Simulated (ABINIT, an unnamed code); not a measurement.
# CsH (F-43m): elastic constants by linear response, part 3 of 3

How stiff is CsH (F-43m), and how do its ions respond?

ABINIT 10.8.3; DFT LDA, scalar-relativistic, plane waves, PseudoDojo norm-conserving pseudopotentials.

So far. Step 7 (Linear response at Γ): The acoustic modes at Γ come out as far as 0.1 cm⁻¹ from zero, where they should vanish, a small numerical error; the Born charges miss their sum rule by 1.9e-5 e, which is good. Step 8 (Modes with the sum rule): The rule moves no optical mode by more than 0.1 cm⁻¹.

The structure was built from a prototype and need not be the compound's stable phase.

**9. Finite strains in the unnamed code**

Finite strains of the cell give the same constants by another road.

This step: DFT LDA, scalar-relativistic, plane waves, PseudoDojo norm-conserving pseudopotentials (unnamed code).

Input file input.yaml:

```yaml
crystal:
  lattice:
    - [0.0, 3.3426343124, 3.3426343124]
    - [3.3426343124, 0.0, 3.3426343124]
    - [3.3426343124, 3.3426343124, 0.0]
  atoms:
    - { symbol: Cs, position: [0.0, 0.0, 0.0] }
    - { symbol: H, position: [0.25, 0.25, 0.25] }
kpoints:
  mp_grid: { grid: [6, 6, 6] }
hamiltonian:
  xc: lda
  pseudopotentials: { kind: nc, accuracy: standard }
scf:
  occupations: { method: fixed }
output:
  forces: true
  stress: true
  eigenvalues: true
basis:
  ecutwfc: 1061.244
elastic:
  mode: relaxed_ion
```

Run with:

```bash
> dft run input.yaml --threads 2 --pin off --max-ram 4096MiB --backend cpu --events-out ev --progress --plain --runs-dir out
```

Output:

```text
Engine: dft, x86_64-unknown-linux-gnu
Pseudopotentials: kind: nc
Pseudopotential: Cs, nc, valence charge 9, recommended cutoff 653.07327 eV (normal), Cs.nc.paw (PseudoDojo's, or run here from an input of PseudoDojo's; its table is named by hamiltonian.pseudopotentials.accuracy)
Pseudopotential: H, nc, valence charge 1, recommended cutoff 1006.821291 eV (normal), H.nc.paw (PseudoDojo's, or run here from an input of PseudoDojo's; its table is named by hamiltonian.pseudopotentials.accuracy)
Functional definition: SPW92
  exchange = slater_x
  correlation = pw_c
Crystal: 2 atoms, lattice volume = 74.696 Å³
Basis set: ecut = 1061.244 eV, 5961 PW (Γ)
Bands: 9, of which v1, the nominal top of the filled ones, is band 5 counted from 1 (4 counted from 0)
Symmetry: 24 space group operations
Space group: F-43m (ITA 216), of the structure as read, at distance tolerance 4.2e-5 Å
k-points: 16 of 216 (time reversal used)
Non-local potential: Cs, projectors of the file, l = 0: 2, l = 1: 2, l = 2: 2, l = 3: 2
Non-local potential: H, projectors of the file, l = 0: 2, l = 1: 1
Initial density: superposition of atomic densities (chi_scale 0.1, normalization cell, long waves kept (reshape's long-wave potential 0.00 eV rms))
Initial wavefunctions: pseudopotential atomic-orbital guess
Functional: x = slater, c = lda
SCF iter   1: F=—  HF=-654.305107 eV  |F-HF|=—  |Δ(HF+E_count)|=         —  Δρ=3.75e-2  dr2=1.85e0  ethr=3.10e-3  ⟨swp⟩=5.0  Hψ=971  notcnv=0  defer=25
preconditioner: auto → none  [insulator: Δε(μ)=3.962 eV  Ē_g=11.047 eV  n_scr=14 (ndim 8)  ℏωp=12.2 eV  f_vac=0.000  ε∞_Penn≈2.2]
SCF iter   2: F=—  HF=-653.627064 eV  |F-HF|=—  |Δ(HF+E_count)|=   6.78e-1  Δρ=5.91e-3  dr2=5.14e-2  ethr=3.10e-3  ⟨swp⟩=2.8  Hψ=354  notcnv=0  defer=26
SCF iter   3: F=—  HF=-653.626482 eV  |F-HF|=—  |Δ(HF+E_count)|=   5.82e-4  Δρ=3.13e-3  dr2=6.02e-3  ethr=5.14e-4  ⟨swp⟩=2.1  Hψ=293  notcnv=0  defer=26
SCF iter   4: F=—  HF=-653.628896 eV  |F-HF|=—  |Δ(HF+E_count)|=   2.41e-3  Δρ=4.93e-4  dr2=2.52e-4  ethr=6.02e-5  ⟨swp⟩=2.8  Hψ=227  notcnv=0  defer=26
SCF iter   5: F=—  HF=-653.628848 eV  |F-HF|=—  |Δ(HF+E_count)|=   4.83e-5  Δρ=9.76e-5  dr2=5.00e-6  ethr=2.52e-6  ⟨swp⟩=2.0  Hψ=249  notcnv=0  defer=26
SCF iter   6: F=—  HF=-653.628851 eV  |F-HF|=—  |Δ(HF+E_count)|=   3.05e-6  Δρ=1.34e-5  dr2=1.88e-7  ethr=5.00e-8  ⟨swp⟩=2.1  Hψ=224  notcnv=0  defer=26
SCF iter   7: F=—  HF=-653.628840 eV  |F-HF|=—  |Δ(HF+E_count)|=   1.10e-5  Δρ=3.45e-6  dr2=7.16e-9  ethr=1.88e-9  ⟨swp⟩=2.6  Hψ=191  notcnv=0  defer=26
SCF iter   8: F=—  HF=-653.628840 eV  |F-HF|=—  |Δ(HF+E_count)|=   2.72e-9  Δρ=4.52e-7  dr2=1.19e-10  ethr=7.16e-11  ⟨swp⟩=2.1  Hψ=219  notcnv=0  defer=26
SCF iter   9: F=—  HF=-653.628840 eV  |F-HF|=—  |Δ(HF+E_count)|=  2.31e-11  Δρ=3.02e-8  dr2=5.17e-13  ethr=1.19e-12  ⟨swp⟩=2.2  Hψ=233  notcnv=0  defer=26
SCF iter  10: F=-653.628840 eV  HF=-653.628840 eV  |F-HF|=4.55e-13  |Δ(HF+E_count)|=  4.55e-13  Δρ=6.08e-9  dr2=2.19e-14  ethr=1.00e-12  ⟨swp⟩=11.1  Hψ=1389  notcnv=0
SCF 1 converged in 10 iterations: F = -653.628840 eV  dr2 = 2.19e-14
Crystal: 2 atoms, lattice volume = 74.397 Å³
Basis set: ecut = 1061.244 eV, 5881 PW (Γ)
Symmetry: 8 space group operations
k-points: 30 of 216 (time reversal used)
Initial density: handed on by an earlier stage of this run
Initial wavefunctions: those handed on with the density
iter 1 solved again at ethr=9.61e-7 eV; its pass at ethr=3.10e-3 eV (dr2=9.61e-5 eV) is discarded
SCF iter   1: F=—  HF=-653.628830 eV  |F-HF|=—  |Δ(HF+E_count)|=         —  Δρ=1.86e-4  dr2=4.07e-5  ethr=9.61e-7  ⟨swp⟩=3.0  Hψ=2062  notcnv=0  defer=58
preconditioner: auto → none  [insulator: Δε(μ)=2.443 eV  Ē_g=10.925 eV  n_scr=14 (ndim 8)  ℏωp=12.2 eV  f_vac=0.114  ε∞_Penn≈2.2]
SCF iter   2: F=—  HF=-653.628817 eV  |F-HF|=—  |Δ(HF+E_count)|=   1.37e-5  Δρ=3.67e-5  dr2=1.13e-6  ethr=4.07e-7  ⟨swp⟩=2.0  Hψ=300  notcnv=0  defer=31
SCF iter   3: F=—  HF=-653.628807 eV  |F-HF|=—  |Δ(HF+E_count)|=   9.79e-6  Δρ=1.73e-5  dr2=2.24e-7  ethr=1.13e-8  ⟨swp⟩=2.1  Hψ=409  notcnv=0  defer=27
SCF iter   4: F=—  HF=-653.628807 eV  |F-HF|=—  |Δ(HF+E_count)|=   1.33e-7  Δρ=3.36e-6  dr2=1.16e-8  ethr=2.24e-9  ⟨swp⟩=2.8  Hψ=420  notcnv=0  defer=27
SCF iter   5: F=—  HF=-653.628807 eV  |F-HF|=—  |Δ(HF+E_count)|=  5.97e-10  Δρ=9.32e-7  dr2=7.22e-10  ethr=1.16e-10  ⟨swp⟩=2.8  Hψ=444  notcnv=0  defer=27
SCF iter   6: F=—  HF=-653.628807 eV  |F-HF|=—  |Δ(HF+E_count)|=  3.04e-10  Δρ=9.34e-8  dr2=7.78e-12  ethr=7.22e-12  ⟨swp⟩=2.0  Hψ=392  notcnv=0  defer=27
SCF iter   7: F=—  HF=-653.628807 eV  |F-HF|=—  |Δ(HF+E_count)|=  2.39e-12  Δρ=2.53e-8  dr2=7.13e-13  ethr=7.78e-14 (applied; sched 1.00e-12)  ⟨swp⟩=2.5  Hψ=433  notcnv=0  defer=27
SCF iter   8: F=-653.628807 eV  HF=-653.628807 eV  |F-HF|=6.82e-13  |Δ(HF+E_count)|=  2.27e-13  Δρ=3.93e-9  dr2=6.68e-15  ethr=1.00e-12  ⟨swp⟩=6.0  Hψ=1020  notcnv=0
SCF 2 converged in 8 iterations: F = -653.628807 eV  dr2 = 6.68e-15
Crystal: 2 atoms, lattice volume = 74.995 Å³
iter 1 solved again at ethr=1.98e-11 eV; its pass at ethr=3.10e-3 eV (dr2=1.98e-9 eV) is discarded
SCF iter   1: F=—  HF=-653.628812 eV  |F-HF|=—  |Δ(HF+E_count)|=         —  Δρ=2.59e-6  dr2=1.78e-9  ethr=1.98e-11  ⟨swp⟩=3.3  Hψ=2052  notcnv=0  defer=32
preconditioner: auto → none  [insulator: Δε(μ)=2.445 eV  Ē_g=10.919 eV  n_scr=14 (ndim 8)  ℏωp=12.1 eV  f_vac=0.118  ε∞_Penn≈2.2]
SCF iter   2: F=—  HF=-653.628812 eV  |F-HF|=—  |Δ(HF+E_count)|=   7.70e-9  Δρ=1.24e-6  dr2=2.01e-10  ethr=1.78e-11  ⟨swp⟩=2.9  Hψ=384  notcnv=0  defer=32
SCF iter   3: F=—  HF=-653.628812 eV  |F-HF|=—  |Δ(HF+E_count)|=   2.47e-9  Δρ=3.86e-7  dr2=2.09e-11  ethr=2.01e-12  ⟨swp⟩=1.5  Hψ=304  notcnv=0  defer=32
SCF iter   4: F=—  HF=-653.628812 eV  |F-HF|=—  |Δ(HF+E_count)|=  2.68e-10  Δρ=1.31e-8  dr2=1.10e-13  ethr=1.00e-12  ⟨swp⟩=5.3  Hψ=1363  notcnv=0
SCF iter   5: F=-653.628812 eV  HF=-653.628812 eV  |F-HF|=1.14e-13  |Δ(HF+E_count)|=  1.14e-13  Δρ=3.81e-9  dr2=2.96e-15  ethr=1.00e-12  ⟨swp⟩=5.0  Hψ=959  notcnv=0
SCF 3 converged in 5 iterations: F = -653.628812 eV  dr2 = 2.96e-15
Crystal: 2 atoms, lattice volume = 74.845 Å³
SCF iter   1: F=—  HF=-653.628833 eV  |F-HF|=—  |Δ(HF+E_count)|=         —  Δρ=1.24e-7  dr2=3.48e-13  ethr=1.00e-12  ⟨swp⟩=7.2  Hψ=2033  notcnv=0  defer=39
preconditioner: auto → none  [insulator: Δε(μ)=2.446 eV  Ē_g=10.922 eV  n_scr=14 (ndim 8)  ℏωp=12.1 eV  f_vac=0.117  ε∞_Penn≈2.2]
SCF iter   2: F=-653.628833 eV  HF=-653.628833 eV  |F-HF|=3.75e-12  |Δ(HF+E_count)|=  1.09e-11  Δρ=6.20e-8  dr2=8.56e-14  ethr=1.00e-12  ⟨swp⟩=4.0  Hψ=1482  notcnv=0
[...]
SCF iter   5: F=-653.628832 eV  HF=-653.628832 eV  |F-HF|=0.00e0  |Δ(HF+E_count)|=  4.55e-13  Δρ=6.68e-9  dr2=1.31e-14  ethr=1.00e-12  ⟨swp⟩=4.5  Hψ=1885  notcnv=0
SCF 8 converged in 5 iterations: F = -653.628832 eV  dr2 = 1.31e-14
relax step   3: F+E_penalty+E_count = -653.62883187 eV  Δ(F+E_penalty+E_count) = -1.601e-8 eV  max|allowed force component| = 6.400e-8 eV/Å  Δτ_max = 0.0001 Å  (5 SCF iters, accepted)
[...]
relax step   1: F+E_penalty+E_count = -653.62883312 eV  Δ(F+E_penalty+E_count) = +0.000e0 eV  max|allowed force component| = 3.127e-3 eV/Å  Δτ_max = 0.0000 Å  (8 SCF iters, accepted)
[...]
relax step   2: F+E_penalty+E_count = -653.62883765 eV  Δ(F+E_penalty+E_count) = -4.532e-6 eV  max|allowed force component| = 1.148e-6 eV/Å  Δτ_max = 0.0014 Å  (7 SCF iters, accepted)
[...]
relax step   1: F+E_penalty+E_count = -653.62883312 eV  Δ(F+E_penalty+E_count) = +0.000e0 eV  max|allowed force component| = 3.127e-3 eV/Å  Δτ_max = 0.0000 Å  (8 SCF iters, accepted)
[...]
relax step   2: F+E_penalty+E_count = -653.62883765 eV  Δ(F+E_penalty+E_count) = -4.532e-6 eV  max|allowed force component| = 9.320e-9 eV/Å  Δτ_max = 0.0014 Å  (7 SCF iters, accepted)
[...]
relax step   1: F+E_penalty+E_count = -653.62881374 eV  Δ(F+E_penalty+E_count) = +0.000e0 eV  max|allowed force component| = 6.254e-3 eV/Å  Δτ_max = 0.0000 Å  (9 SCF iters, accepted)
iter 1 solved again at ethr=9.97e-8 eV; its pass at ethr=3.10e-3 eV (dr2=9.97e-6 eV) is discarded
SCF iter   1: F=—  HF=-653.628846 eV  |F-HF|=—  |Δ(HF+E_count)|=         —  Δρ=1.07e-4  dr2=9.41e-6  ethr=9.97e-8  ⟨swp⟩=2.0  Hψ=2839  notcnv=0  defer=90
SCF iter   2: F=—  HF=-653.628842 eV  |F-HF|=—  |Δ(HF+E_count)|=   3.54e-6  Δρ=4.34e-5  dr2=1.18e-6  ethr=9.41e-8  ⟨swp⟩=1.1  Hψ=417  notcnv=0  defer=72
SCF iter   3: F=—  HF=-653.628832 eV  |F-HF|=—  |Δ(HF+E_count)|=   1.02e-5  Δρ=4.99e-6  dr2=1.23e-8  ethr=1.18e-8  ⟨swp⟩=2.0  Hψ=460  notcnv=0  defer=43
SCF iter   4: F=—  HF=-653.628832 eV  |F-HF|=—  |Δ(HF+E_count)|=   1.02e-8  Δρ=1.56e-6  dr2=2.00e-9  ethr=1.23e-10  ⟨swp⟩=3.0  Hψ=647  notcnv=0  defer=43
SCF iter   5: F=—  HF=-653.628832 eV  |F-HF|=—  |Δ(HF+E_count)|=  7.75e-10  Δρ=3.50e-7  dr2=1.25e-10  ethr=2.00e-11  ⟨swp⟩=2.9  Hψ=752  notcnv=0  defer=43
SCF iter   6: F=—  HF=-653.628832 eV  |F-HF|=—  |Δ(HF+E_count)|=  4.07e-11  Δρ=6.75e-8  dr2=3.74e-12  ethr=1.25e-12  ⟨swp⟩=2.0  Hψ=467  notcnv=0  defer=43
SCF iter   7: F=-653.628832 eV  HF=-653.628832 eV  |F-HF|=3.41e-13  |Δ(HF+E_count)|=  1.48e-12  Δρ=8.88e-9  dr2=4.93e-14  ethr=1.00e-12  ⟨swp⟩=4.5  Hψ=1914  notcnv=0
SCF 17 converged in 7 iterations: F = -653.628832 eV  dr2 = 4.93e-14
relax step   2: F+E_penalty+E_count = -653.62883187 eV  Δ(F+E_penalty+E_count) = -1.813e-5 eV  max|allowed force component| = 1.319e-7 eV/Å  Δτ_max = 0.0029 Å  (7 SCF iters, accepted)
iter 1 solved again at ethr=1.00e-12 eV; its pass at ethr=3.10e-3 eV (dr2=4.11e-13 eV) is discarded
SCF iter   1: F=—  HF=-653.628832 eV  |F-HF|=—  |Δ(HF+E_count)|=         —  Δρ=8.87e-9  dr2=5.00e-14  ethr=1.00e-12  ⟨swp⟩=2.7  Hψ=2856  notcnv=0  defer=24
SCF iter   2: F=-653.628832 eV  HF=-653.628832 eV  |F-HF|=1.14e-13  |Δ(HF+E_count)|=  1.14e-13  Δρ=3.33e-9  dr2=4.11e-15  ethr=1.00e-12  ⟨swp⟩=5.7  Hψ=1557  notcnv=0
SCF 18 converged in 2 iterations: F = -653.628832 eV  dr2 = 4.11e-15
SCF converged after 10 iterations
Free energy (F): -653.628840 eV
Harris-Foulkes:  -653.628840 eV  (|F-HF|=4.55e-13)
Internal energy: -653.628840 eV  (E = F + TS)
E sigma→0 (E₀):  -653.628840 eV
Fermi energy:    1.986797 eV
--- Per-component energies (eV) ---
  E_band       = -69.970704
  E_kinetic    = 154.695592
  E_local      = -387.770310  (includes V_loc(G=0)·N_el)
  E_nonlocal   = 89.977144
  E_hartree    = 105.813089
  E_xc         = -195.902871
  E_vxc        = -138.499311  (∫ρ·V_xc dr)
  E_ewald      = -420.441485
  E_smearing   = -0.000000  (= −TS)
  E_closure    = 0.000000  (closes the sum)
  Σ components = -653.628840   (vs F -653.628840, Δ=0.00e0)
--- Forces (eV/Å), atoms counted from 1 ---
  atom   1  Cs    -0.00000000     0.00000000    -0.00000000
  atom   2  H     -0.00000000     0.00000000     0.00000000
  max |Σ_I F_I| component: 6.74e-16 eV/Å
--- Stress (GPa, compression-positive) ---
        0.001305      -0.000000      -0.000000
       -0.000000       0.001305       0.000000
       -0.000000       0.000000       0.001305
  P = ⅓ Tr σ = 0.0013 GPa (0.013 kbar)
--- Band table (eV; the first three rows and the last of 16) ---
  k-point 0: bands = ["-19.0930", "-5.6166", "-5.6166", "-5.6166", "0.6431", "6.0993", "6.9931", "6.9931", "6.9931"]
  k-point 1: bands = ["-19.0813", "-5.7903", "-5.6351", "-5.6351", "0.9572", "5.3365", "7.1602", "7.1602", "8.1247"]
  k-point 2: bands = ["-19.0577", "-6.1019", "-5.6716", "-5.6716", "1.4448", "5.2030", "7.0578", "7.0578", "8.4229"]
  k-point 15: bands = ["-19.0303", "-6.1359", "-5.9183", "-5.8256", "1.9868", "4.9319", "6.1132", "7.6212", "9.9655"]
--- Elastic constants: 2 strain directions × 4 members + reference (group order 24) ---
  dense FFT box of the reference and of every strained cell: 54×54×54
  strains applied: 11, 23; error gains: componentwise 1.00 (the most a stress slope's error grows in a printed constant), spectral 1.73 (1 for all six strains in a standard setting)
  C = ∂σ_k/∂η_j (tension-positive GPa; Voigt order 11 22 33 23 13 12):
         8.040      7.888      7.888     -0.000     -0.000     -0.000
         7.888      8.040      7.888      0.000      0.000      0.000
         7.888      7.888      8.040      0.000      0.000      0.000
         0.000     -0.000     -0.000      2.032      0.000      0.000
         0.000      0.000     -0.000     -0.000      2.032      0.000
         0.000     -0.000      0.000      0.000      0.000      2.032
  reference stress σ⁰ (GPa):     -0.001     -0.001     -0.001     -0.000      0.000      0.000
  C* (energy form; C + prestress term) asymmetry max|C*_kj − C*_jk| = 1.776e-15 GPa — a small one proves nothing (zero by symmetry where the batch's group is 432, −43m or m−3m); a large one is finite-difference/SCF noise where every solve meets its electron count
  moduli (Voigt/Reuss/Hill, GPa): K = 7.94/7.94/7.94   G = 1.25/0.18/0.71   E = 2.08   ν = 0.456
  mechanically stable: yes (min eigenvalue of sym C = 0.15 GPa)
  strain η (Voigt 11):  stress-route row diagonal C_11 = 8.04 GPa, energy-path curvature d²(F+E_count+ΔE)/dδ²/Ω₀ = 8.04 GPa
    cells at ±δ against ±2δ: C11 8.04 and 8.04 GPa, apart by 0.01 % of the column's largest entry
         δ    σ_11 (GPa)             F (eV)   n_scf  n_hpsi   n_pw
    -4.000e-3      -0.0334        -653.6288069       8    5911   5881   relax 0 steps, max|allowed force component| 1.09e-16 eV/Å
    -2.000e-3      -0.0174        -653.6288308       2    4053   5897   relax 0 steps, max|allowed force component| 1.09e-16 eV/Å
     2.000e-3       0.0148        -653.6288332       2    3949   5961   relax 0 steps, max|allowed force component| 1.09e-16 eV/Å
     4.000e-3       0.0309        -653.6288119       5    5494   5961   relax 0 steps, max|allowed force component| 1.09e-16 eV/Å
  strain η (Voigt 23):  stress-route row diagonal C_44 = 2.03 GPa, energy-path curvature d²(F+E_count+ΔE)/dδ²/Ω₀ = 2.03 GPa
    cells at ±δ against ±2δ: C44 2.03 and 2.03 GPa, apart by 0.00 % of the column's largest entry
         δ    σ_23 (GPa)             F (eV)   n_scf  n_hpsi   n_pw
    -4.000e-3      -0.0081        -653.6288319       2    5067   5913   relax 3 steps, max|allowed force component| 6.40e-8 eV/Å
    -2.000e-3      -0.0041        -653.6288377       2    5071   5937   relax 2 steps, max|allowed force component| 1.15e-6 eV/Å
     2.000e-3       0.0041        -653.6288377       2    5064   5937   relax 2 steps, max|allowed force component| 9.32e-9 eV/Å
     4.000e-3       0.0081        -653.6288319       2    5069   5913   relax 2 steps, max|allowed force component| 1.32e-7 eV/Å
```

Elapsed: 2.4 min, on 2 threads of AMD EPYC (Zen 3), shared host; peak memory 0.48 GiB; 4.6 min of CPU time.

Numbers from this step:

* pressure: 0.001305 GPa

The Voigt bulk modulus by finite strains is 7.939 GPa.

**10. Side by side**

The two runs side by side. Further quantities:

| quantity | ABINIT | unnamed code |
| --- | --- | --- |
| C11 (GPa) | 8.04 | 8.04 |
| C12 (GPa) | 7.88 | 7.89 |
| C13 (GPa) | 7.88 | 7.89 |
| C22 (GPa) | 8.04 | 8.04 |
| C23 (GPa) | 7.88 | 7.89 |
| C33 (GPa) | 8.04 | 8.04 |
| C44 (GPa) | 2.03 | 2.03 |
| C55 (GPa) | 2.03 | 2.03 |
| C66 (GPa) | 2.03 | 2.03 |

**11. Outcome**

* space group after relaxation: F-43m
* volume per atom: 37.3 Å³
* highest optical zone-centre mode (no LO-TO term): 541.5 cm⁻¹
* highest mode moved by the LO-TO term: 719.4 cm⁻¹
* mean high-frequency dielectric constant: 2.87
* largest Born charge in size (third of the trace): 0.989 e
* mean static dielectric constant: 5.07
* C11, C33, C44, C12 (relaxed ions): 8.04, 8.04, 2.03, 7.88 GPa
* imaginary optical modes at the zone centre (no q mesh in this session): none

**Reading.** CsH (F-43m) has a bulk modulus of 7.933 GPa (Voigt mean, relaxed ions). Its largest piezoelectric constant is 0.19 C/m² in size. At the LDA level the optical modes of CsH (F-43m) at the zone centre (no LO-TO term) lie at 541 cm⁻¹. Along the directions run, the highest mode that the macroscopic field moves lies at 719 cm⁻¹. Lattice motion raises the mean dielectric constant from 2.871 to 5.069. Letting the ions relax under strain lowers the stiffness by up to 4.9 GPa. Strain response and finite strains agree within 0.1 % of the largest constant. The Lyddane-Sachs-Teller relation holds: (ωLO/ωTO)² is 1.77 and ε₀/ε∞ is 1.77. These are harmonic frequencies at zero temperature: anharmonic shifts and linewidths and thermal expansion are left out. Spin-orbit coupling is left out, which can matter for the heavy elements here. The structure is a hypothetical one, built on a prototype.

[Host names and launcher messages were left out of these logs when they were recorded.]

[Logs are printed without paths, hosts, clocks, repeated set-up lines and the standing remarks that a program may print on its own settings, such as how far it seeks lower states.]

[Hosts, paths, dates, database ids (printed as entryN), source tags and the programs' standing remarks are cut or masked in the printed files.]
